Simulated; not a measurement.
**SnO2 (Pnnm): bands and screening cutoff converge together**

Wanted: the G0W0 gap of SnO2 (Pnnm) over a grid of bands and cutoffs.

Program: an electronic-structure code. Level of theory: G0W0 on LDA, plane waves, PAW; PAW set soft_1. Results are calculated unless marked as measured.

### Step 1. The starting structure

It takes space group Pnnm (No. 58, orthorhombic). Conventional cell: a = 4.788 Å, b = 4.867 Å, c = 3.241 Å, α = 90.00°, β = 90.00°, γ = 90.00°. Nearest to Sn lie 6 O at 2.09 to 2.10 Å. Nearest to O lie 3 Sn at 2.09 to 2.10 Å. Farther neighbours and most contacts between anions are not listed.

The cell and positions are those that the Materials Project relaxed with its own functionals (PBE, PBE+U or r2SCAN), kept fixed. This is not the form that SnO2 usually takes at ambient conditions.

### Step 2. 60 empty bands, screening to 50 eV

Now the one-shot GW correction: screening in the RPA, then the self-energy of the levels asked for. This step takes PAW set soft_1 files.

Input file input.yaml:

```yaml
crystal:
  lattice:
    - [4.788004, 0.0, 0.0]
    - [0.0, 4.866582, 0.0]
    - [0.0, 0.0, 3.240898]
  atoms:
    - { symbol: Sn, position: [0.5, 0.5, 0.5] }
    - { symbol: Sn, position: [0.0, 0.0, 0.0] }
    - { symbol: O, position: [0.291855, 0.321042, 0.0] }
    - { symbol: O, position: [0.791855, 0.178958, 0.5] }
    - { symbol: O, position: [0.208145, 0.821042, 0.5] }
    - { symbol: O, position: [0.708145, 0.678958, 0.0] }
kpoints:
  mp_grid: { grid: [4, 4, 4] }
hamiltonian:
  xc: lda
  pseudopotentials: { kind: paw, paw: { folder: soft_1 }, xc_functional: pbe }
scf:
  occupations: { method: fixed }
gw:
  n_empty_bands: 60
  ecut_chi: 50
  qp_bands: [v2, c2]
  qp_kpoints: band_edges
  screening: { model: contour_deformation }
```

On the command line:

```console
dft run input.yaml --threads 2 --pin off --max-ram 92160MiB --backend cuda --events-out ev --progress --plain --runs-dir out --devices 1 --max-vram 13GiB
```

Numbers of over 12 decimals in the logs are rounded to 6 here.

What it wrote:

```text
GPUs: using 1 of 1 available (devices: 1).
Engine: dft, x86_64-unknown-linux-gnu
Pseudopotentials: kind: paw
Pseudopotential: Sn, paw, valence charge 14, recommended cutoff 420 eV (normal), soft_1/Sn.paw
Pseudopotential: O, paw, valence charge 6, recommended cutoff 420 eV (normal), soft_1/O.paw
Functional definition: SPW92
  exchange = slater_x
  correlation = pw_c
device memory: the entry about to start is reckoned to put 1.0 GiB on a device that reports 48.6 GiB free (of which the cap on the GPU budget leaves the run 13.0 GiB)
GPU FFT provider: cuFFT
GPU libraries: cuBLAS 13.8.2, cuFFT 12.4.0, cuSOLVER 12.3.4
Crystal: 6 atoms, lattice volume = 75.517 Å³
Basis set: ecut = 420 eV, 1479 PW (Γ)
Bands: 32, of which v1, the nominal top of the filled ones, is band 26 counted from 1 (25 counted from 0)
Symmetry: 8 space group operations
Space group: Pnnm (ITA 58), of the structure as read, at distance tolerance 4.2e-5 Å
k-points: 27 of 64
Non-local potential: Sn, projectors of the file, l = 0: 2, l = 1: 2, l = 2: 2, l = 3: 1
Non-local potential: O, projectors of the file, l = 0: 2, l = 1: 2, l = 2: 1
PAW form: soft (Blöchl's): semilocal exchange-correlation on the pseudo side does not see the compensation charge
PAW frozen core: Sn, regenerated for the run's functional, and the local potential with it (the file was generated under x = pbe(κ = 0.804, μ = 0.219515), c = pbe(β = 0.066725))
PAW frozen core: O, regenerated for the run's functional, and the local potential with it (the file was generated under x = pbe(κ = 0.804, μ = 0.219515), c = pbe(β = 0.066725))
PAW one-centre angular grid: Sn, 590 points (default); XC on 64 Gauss nodes
PAW one-centre angular grid: O, 110 points (default); XC on 64 Gauss nodes
Initial density: superposition of atomic densities (chi_scale 0.1, normalization cell, long waves kept (reshape's long-wave potential 0.00 eV rms))
Initial wavefunctions: pseudopotential atomic-orbital guess
GPU buffer pool allocated for 31104 grid points (all kernels)
GPU transforms: local potential and band sums: pruned to the plane-wave sphere, on 36×36×24
Functional: x = slater, c = lda
SCF iter   1: F=—  HF=-13980.935276 eV  |F-HF|=—  |Δ(HF+E_count)|=         —  Δρ=6.33e-2  dr2=2.15e0  ethr=3.10e-3  ⟨swp⟩=4.0  Hψ=3345  notcnv=0  defer=106
preconditioner: auto → Resta (q_TF=auto, 2.564 Å⁻¹)  ε∞=3.5  [insulator: Δε(μ)=1.030 eV  Ē_g=19.400 eV  n_scr=18 (ndim 8)  ℏωp=30.8 eV  f_vac=0.000  ε∞_Penn≈3.5]
SCF iter   2: F=—  HF=-13980.461484 eV  |F-HF|=—  |Δ(HF+E_count)|=   4.74e-1  Δρ=3.27e-2  dr2=4.12e-1  ethr=3.10e-3  ⟨swp⟩=2.9  Hψ=1794  notcnv=0  defer=108
SCF iter   3: F=—  HF=-13980.362559 eV  |F-HF|=—  |Δ(HF+E_count)|=   9.89e-2  Δρ=9.58e-3  dr2=6.90e-2  ethr=7.93e-4  ⟨swp⟩=3.0  Hψ=1539  notcnv=0  defer=108
SCF iter   4: F=—  HF=-13980.346016 eV  |F-HF|=—  |Δ(HF+E_count)|=   1.65e-2  Δρ=1.91e-3  dr2=1.84e-3  ethr=1.33e-4  ⟨swp⟩=2.0  Hψ=1163  notcnv=0  defer=108
SCF iter   5: F=—  HF=-13980.346421 eV  |F-HF|=—  |Δ(HF+E_count)|=   4.05e-4  Δρ=5.58e-4  dr2=1.67e-4  ethr=3.53e-6  ⟨swp⟩=2.9  Hψ=1249  notcnv=0  defer=108
SCF iter   6: F=—  HF=-13980.346462 eV  |F-HF|=—  |Δ(HF+E_count)|=   4.04e-5  Δρ=6.99e-5  dr2=2.82e-6  ethr=3.21e-7  ⟨swp⟩=2.1  Hψ=1238  notcnv=0  defer=97
SCF iter   7: F=-13980.346462 eV  HF=-13980.346462 eV  |F-HF|=2.17e-8  |Δ(HF+E_count)|=   4.49e-7  Δρ=9.16e-6  dr2=7.11e-8  ethr=1.92e-10  ⟨swp⟩=8.4  Hψ=3978  notcnv=0
SCF 1 converged in 7 iterations: F = -13980.346462 eV  dr2 = 7.11e-8
[...]
device memory: the entry about to start is reckoned to put 1.1 GiB (of the 1.1 GiB reckoned in all, the device holds 0.1 GiB already) on a device that reports 61.2 GiB free (of which the cap on the GPU budget leaves the run 12.9 GiB)
NSCF: frozen V_eff on 27 k-points, pencils in batches of 32, up to order 128
[...]
k-point 1: bands = [... 22 lower, 5.8229, 7.5598, 7.6305, 7.9049, 11.4987, 14.4857, 16.1613, 16.2707, ... 2 higher]
  k-point 2: bands = [... 22 lower, 6.8304, 6.8304, 7.2453, 7.2453, 13.7399, 13.7399, 17.4752, 17.4752, ... 2 higher]
  k-point 26: bands = [... 22 lower, 7.4489, 7.4489, 7.6338, 7.6338, 12.5276, 12.5276, 16.7217, 16.7217, ... 2 higher]
--- G₀W₀: contour deformation, 7 samples at zero and on the imaginary axis and 2 off it, 64 q-points, 60 empty bands' worth ---
  eigenvalues of the whole cell's RPA ε∞ on this k-mesh (on a slab, of 1 + 4πα/V) = 5.5042, 5.9791, 6.0130; static W/v taken at q = 0 is 0.173702
  gw.qp_kpoints: band_edges: 15 of 27 stored k-points solved, in 1 pass; an edge of the gap read off the rows below is read off those points alone
    valence top: of the k-points left out ik 19 came nearest to being solved in a further pass, in band 26 (counted from 1, as in the quasiparticle table): it holds the edge there only if its correction is more favourable than any solved in that band by at least 0.483 eV; those differ by 0.287 eV
    conduction bottom: of the k-points left out ik 21 came nearest to being solved in a further pass, in band 27 (counted from 1, as in the quasiparticle table): it holds the edge there only if its correction is more favourable than any solved in that band by at least 3.273 eV; those differ by 1.121 eV
  `?` marks the rows in doubt; gw_qp.tsv's column doubts and the gw_qp event give each row's grounds
    ik  band        ε_KS         Σx   Σc(E_QP)       V_xc       Z   E_QP_lin       E_QP  E_QP is
     0    25      7.6681   -26.1364     5.2396   -20.7783  0.7265     7.5491     7.5496  root
     0    26      8.2872   -26.1140     5.0483   -20.9164  0.7341     8.1370     8.1378  root
     0    27      8.9715   -15.6815    -2.3673   -19.1286  0.8008    10.0990    10.0512  root
     0    28     13.8104   -12.5264    -4.1564   -18.6382  0.7622    15.6618    15.7658  root ?
     1    25      7.6305   -26.3476     5.3613   -20.8098  0.7245     7.4528     7.4540  root
     1    26      7.9049   -26.3026     5.6619   -20.3511  0.7204     7.6113     7.6153  root
     1    27     11.4987   -16.0972    -2.9711   -20.7382  0.7838    13.1584    13.1687  root ?
     1    28     14.4857   -14.2216    -4.3234   -20.7562  0.7573    16.6424    16.6969  root
     2    25      7.2453   -26.0477     5.7407   -19.9593  0.7100     6.8899     6.8976  root
     2    26      7.2453   -26.0477     5.7407   -19.9593  0.7100     6.8899     6.8976  root
     2    27     13.7399   -14.9277    -3.9602   -21.0754  0.7656    15.8625    15.9274  root
     2    28     13.7399   -14.9277    -3.9602   -21.0754  0.7656    15.8625    15.9274  root
     3    25      7.6918   -26.2327     5.2773   -20.8221  0.7261     7.5579     7.5585  root
     3    26      7.9845   -26.2239     5.4996   -20.4716  0.7237     7.7290     7.7318  root
     3    27     10.3179   -16.2701    -2.5178   -20.0583  0.7903    11.6729    11.5883  root ?
     3    28     13.4004   -13.4795    -3.9141   -19.2661  0.7718    15.1990    15.2729  root
     4    25      7.5722   -26.2573     5.3911   -20.6684  0.7226     7.3727     7.3743  root
[...]
4    27     11.9534   -15.6246    -3.2162   -20.6052  0.7801    13.6715    13.7178  root ?
[...]
6    27     12.1652   -15.2445    -3.3096   -20.2460  0.7802    13.8360    13.8570  root ?
     6    28     12.1652   -15.2445    -3.3096   -20.2460  0.7802    13.8360    13.8570  root ?
[...]
9    27     10.2310   -16.1748    -2.5376   -19.9881  0.7908    11.5895    11.5067  root ?
[...]
10    27     11.9506   -15.6652    -3.2074   -20.6385  0.7765    13.6664    13.7165  root ?
[...]
12    27     11.0298   -16.0402    -2.8822   -20.3387  0.8078    12.5846    12.4460  root ?
[...]
13    27     12.2169   -15.3225    -3.3509   -20.5042  0.7797    13.9854    14.0477  root ?
[...]
18    27     12.0051   -15.1008    -3.3025   -20.0783  0.7810    13.6624    13.6800  root ?
    18    28     12.0051   -15.1008    -3.3025   -20.0783  0.7810    13.6624    13.6800  root ?
[...]
22    28     12.9243   -14.8364    -3.6607   -20.4791  0.7945    14.8753    14.9063  root
    26    25      7.6338   -26.4217     5.7648   -20.3357  0.7175     7.3080     7.3127  root
    26    26      7.6338   -26.4217     5.7648   -20.3357  0.7175     7.3080     7.3127  root
    26    27     12.5276   -13.6050    -3.6132   -19.1494  0.7904    14.3865    14.4587  root
    26    28     12.5276   -13.6050    -3.6132   -19.1494  0.7904    14.3865    14.4587  root
[key lines of the parts left out:]
SCF converged after 7 iterations
Free energy (F): -13980.346462 eV
Fermi energy:    8.287181 eV
```

The job ended after 12 s (1 × NVIDIA H100 80GB HBM3 (shared by 6 runs) with 2 threads of AMD EPYC 7R13 (Zen 3), shared host; peak memory 1.1 GiB; 14 s of CPU time).

This step gave:

* bands summed: 86
* RPA ε∞ on this mesh (eigenvalues): 5.504, 5.979, 6.013
* plane waves in the screening matrix: 63
* q-points in the mesh: 64
* G0W0 gap on the mesh: 1.913 eV
* k of the valence top: 0, 0, 0
* k of the conduction bottom: 0, 0, 0
* starting gap on the mesh: 0.6843 eV
* Z at the valence top: 0.7341
* Z at the conduction bottom: 0.8008
* least direct G0W0 gap on the computed points: 1.913 eV

The gap on the mesh goes from 0.68 eV to 1.91 eV, a correction of +1.23 eV. Between the two edge states, bare exchange in place of the xc potential would open the gap by 8.64 eV, and correlation takes back 7.42 eV.

### Step 3. 315 empty bands, screening to 50 eV

input.yaml: that of step 2 with these lines changed.

```diff
@@ -20,3 +20,3 @@
 gw:
-  n_empty_bands: 60
+  n_empty_bands: 315
   ecut_chi: 50
```

What it wrote:

```text
GPUs: using 1 of 1 available (devices: 1).
[...]
GPU FFT provider: cuFFT
GPU libraries: cuBLAS 13.8.2, cuFFT 12.4.0, cuSOLVER 12.3.4
Crystal: 6 atoms, lattice volume = 75.517 Å³
Basis set: ecut = 420 eV, 1479 PW (Γ)
Bands: 32, of which v1, the nominal top of the filled ones, is band 26 counted from 1 (25 counted from 0)
Symmetry: 8 space group operations
[...]
k-points: 27 of 64
[...]
22    28     12.9243   -14.8364    -4.2397   -20.4791  0.7926    14.4399    14.3274  root ?
    26    25      7.6338   -26.4217     5.5646   -20.3357  0.7186     7.0980     7.1124  root
    26    26      7.6338   -26.4217     5.5646   -20.3357  0.7186     7.0980     7.1124  root
    26    27     12.5276   -13.6050    -4.1968   -19.1494  0.7904    13.9533    13.8752  root ?
    26    28     12.5276   -13.6050    -4.1968   -19.1494  0.7904    13.9533    13.8752  root ?
[key lines of the parts left out:]
SCF converged after 7 iterations
Free energy (F): -13980.346462 eV
Fermi energy:    8.287181 eV
```

Run time: 34 s. Hardware: 1 × NVIDIA H100 80GB HBM3 (shared by 6 runs) with 2 threads; peak memory 1.4 GiB.

Numbers from this step:

| Quantity | Value |
| --- | --- |
| bands summed | 341 |
| RPA ε∞ on this mesh (eigenvalues) | 5.546, 6.014, 6.049 |
| plane waves in the screening matrix | 63 |
| G0W0 gap on the mesh | 1.799 eV |
| k of the valence top | 0, 0, 0 |
| k of the conduction bottom | 0, 0, 0 |
| starting gap on the mesh | 0.6843 eV |
| least direct G0W0 gap on the computed points | 1.799 eV |

Against the run with 4×4×4 mesh, 60 empty bands, screening to 50 eV, PAW set soft_1 files, the gap moves by −0.11 eV.

### Step 4. 171 empty bands, screening to 100 eV

Another rung: the empty bands reach about as high as the screening cutoff, so the two stay in balance.

input.yaml: that of step 3 with these lines changed.

```diff
@@ -20,4 +20,4 @@
 gw:
-  n_empty_bands: 315
-  ecut_chi: 50
+  n_empty_bands: 171
+  ecut_chi: 100
   qp_bands: [v2, c2]
```

What it wrote:

```text
GPUs: using 1 of 1 available (devices: 1).
[...]
GPU FFT provider: cuFFT
GPU libraries: cuBLAS 13.8.2, cuFFT 12.4.0, cuSOLVER 12.3.4
Crystal: 6 atoms, lattice volume = 75.517 Å³
Basis set: ecut = 420 eV, 1479 PW (Γ)
Bands: 32, of which v1, the nominal top of the filled ones, is band 26 counted from 1 (25 counted from 0)
Symmetry: 8 space group operations
[...]
k-points: 27 of 64
[...]
22    28     12.9243   -14.8364    -4.2577   -20.4791  0.7862    14.4317    14.3093  root ?
    26    25      7.6338   -26.4217     5.6113   -20.3357  0.7126     7.1478     7.1591  root
    26    26      7.6338   -26.4217     5.6113   -20.3357  0.7126     7.1478     7.1591  root
    26    27     12.5276   -13.6050    -4.2134   -19.1494  0.7845    13.9435    13.8585  root ?
    26    28     12.5276   -13.6050    -4.2134   -19.1494  0.7845    13.9435    13.8585  root ?
[key lines of the parts left out:]
SCF converged after 7 iterations
Free energy (F): -13980.346462 eV
Fermi energy:    8.287181 eV
```

The job ended after 21 s (1 × NVIDIA H100 80GB HBM3 (shared by 6 runs) with 2 threads; peak memory 1.3 GiB; 28 s of CPU time).

The G0W0 gap on the mesh is 1.874 eV.

### Step 5. 891 empty bands, screening to 100 eV

input.yaml: that of step 4 with these lines changed.

```diff
@@ -20,3 +20,3 @@
 gw:
-  n_empty_bands: 171
+  n_empty_bands: 891
   ecut_chi: 100
```

What it wrote:

```text
GPUs: using 1 of 1 available (devices: 1).
[...]
GPU FFT provider: cuFFT
GPU libraries: cuBLAS 13.8.2, cuFFT 12.4.0, cuSOLVER 12.3.4
Crystal: 6 atoms, lattice volume = 75.517 Å³
Basis set: ecut = 420 eV, 1479 PW (Γ)
Bands: 32, of which v1, the nominal top of the filled ones, is band 26 counted from 1 (25 counted from 0)
Symmetry: 8 space group operations
[...]
k-points: 27 of 64
[...]
1    28     14.4857   -14.2216    -5.1752   -20.7562  0.7508    15.9248    15.8451  root
[...]
26    25      7.6338   -26.4217     5.4724   -20.3357  0.7124     6.9971     7.0202  root
    26    26      7.6338   -26.4217     5.4724   -20.3357  0.7124     6.9971     7.0202  root
    26    27     12.5276   -13.6050    -4.4087   -19.1494  0.7840    13.7260    13.6631  root
    26    28     12.5276   -13.6050    -4.4087   -19.1494  0.7840    13.7260    13.6631  root
[key lines of the parts left out:]
SCF converged after 7 iterations
Free energy (F): -13980.346462 eV
Fermi energy:    8.287181 eV
```

Wall time 98 s (1 × NVIDIA H100 80GB HBM3 (shared by 6 runs) with 2 threads); peak memory 2.7 GiB.

The G0W0 gap on the mesh is 1.842 eV.

### Step 6. 60 empty bands, screening to 150 eV

input.yaml: that of step 5 with these lines changed.

```diff
@@ -20,4 +20,4 @@
 gw:
-  n_empty_bands: 891
-  ecut_chi: 100
+  n_empty_bands: 60
+  ecut_chi: 150
   qp_bands: [v2, c2]
```

What it wrote:

```text
GPUs: using 1 of 1 available (devices: 1).
[...]
GPU FFT provider: cuFFT
GPU libraries: cuBLAS 13.8.2, cuFFT 12.4.0, cuSOLVER 12.3.4
Crystal: 6 atoms, lattice volume = 75.517 Å³
Basis set: ecut = 420 eV, 1479 PW (Γ)
Bands: 32, of which v1, the nominal top of the filled ones, is band 26 counted from 1 (25 counted from 0)
Symmetry: 8 space group operations
[...]
k-points: 27 of 64
[...]
18    28     12.0051   -15.1008    -3.1487   -20.0783  0.7725    13.7580    13.8338  root ?
[...]
26    25      7.6338   -26.4217     5.9206   -20.3357  0.7101     7.4672     7.4684  root
    26    26      7.6338   -26.4217     5.9206   -20.3357  0.7101     7.4672     7.4684  root
    26    27     12.5276   -13.6050    -3.5462   -19.1494  0.7837    14.4433    14.5258  root
    26    28     12.5276   -13.6050    -3.5462   -19.1494  0.7837    14.4433    14.5258  root
[key lines of the parts left out:]
SCF converged after 7 iterations
Free energy (F): -13980.346462 eV
Fermi energy:    8.287181 eV
```

Elapsed: 21 s, on 1 × NVIDIA H100 80GB HBM3 (shared by 6 runs) with 2 threads; peak memory 1.5 GiB; 21 s of CPU time.

The G0W0 gap on the mesh is 1.933 eV.

### Step 7. 315 empty bands, screening to 150 eV

input.yaml: that of step 6 with these lines changed.

```diff
@@ -20,3 +20,3 @@
 gw:
-  n_empty_bands: 60
+  n_empty_bands: 315
   ecut_chi: 150
```

What it wrote:

```text
GPUs: using 1 of 1 available (devices: 1).
[...]
GPU FFT provider: cuFFT
GPU libraries: cuBLAS 13.8.2, cuFFT 12.4.0, cuSOLVER 12.3.4
Crystal: 6 atoms, lattice volume = 75.517 Å³
Basis set: ecut = 420 eV, 1479 PW (Γ)
Bands: 32, of which v1, the nominal top of the filled ones, is band 26 counted from 1 (25 counted from 0)
Symmetry: 8 space group operations
[...]
k-points: 27 of 64
[...]
8    28     13.9390   -14.9890    -4.8631   -21.1768  0.7548    15.3416    15.2638  root ?
[...]
26    25      7.6338   -26.4217     5.4484   -20.3357  0.7098     6.9696     6.9962  root
    26    26      7.6338   -26.4217     5.4484   -20.3357  0.7098     6.9696     6.9962  root
    26    27     12.5276   -13.6050    -4.3935   -19.1494  0.7823    13.7434    13.6784  root
    26    28     12.5276   -13.6050    -4.3935   -19.1494  0.7823    13.7434    13.6784  root
[key lines of the parts left out:]
SCF converged after 7 iterations
Free energy (F): -13980.346462 eV
Fermi energy:    8.287181 eV
```

Run time: 39 s. Hardware: 1 × NVIDIA H100 80GB HBM3 (shared by 6 runs) with 2 threads; peak memory 1.7 GiB; 64 s of CPU time.

The G0W0 gap on the mesh is 1.917 eV.

(Continued in part 2 of 2.)

[Paths, hosts, dates, memory and timing lines, banners, echoed tables and standing remarks are left out of the program output.]

[Logs are printed without paths, hosts, clocks, repeated set-up lines and the standing remarks that a program may print on its own settings, such as how far it seeks lower states.]

[Runs of the session that timed out or met a known fault of the program may be left out.]

[Cells called generated may have been cut or substituted from an entry of the Crystallography Open Database or the Materials Project.]

[Hosts, paths, dates, database ids (printed as entryN), source tags and the programs' standing remarks are cut or masked in the printed files.]
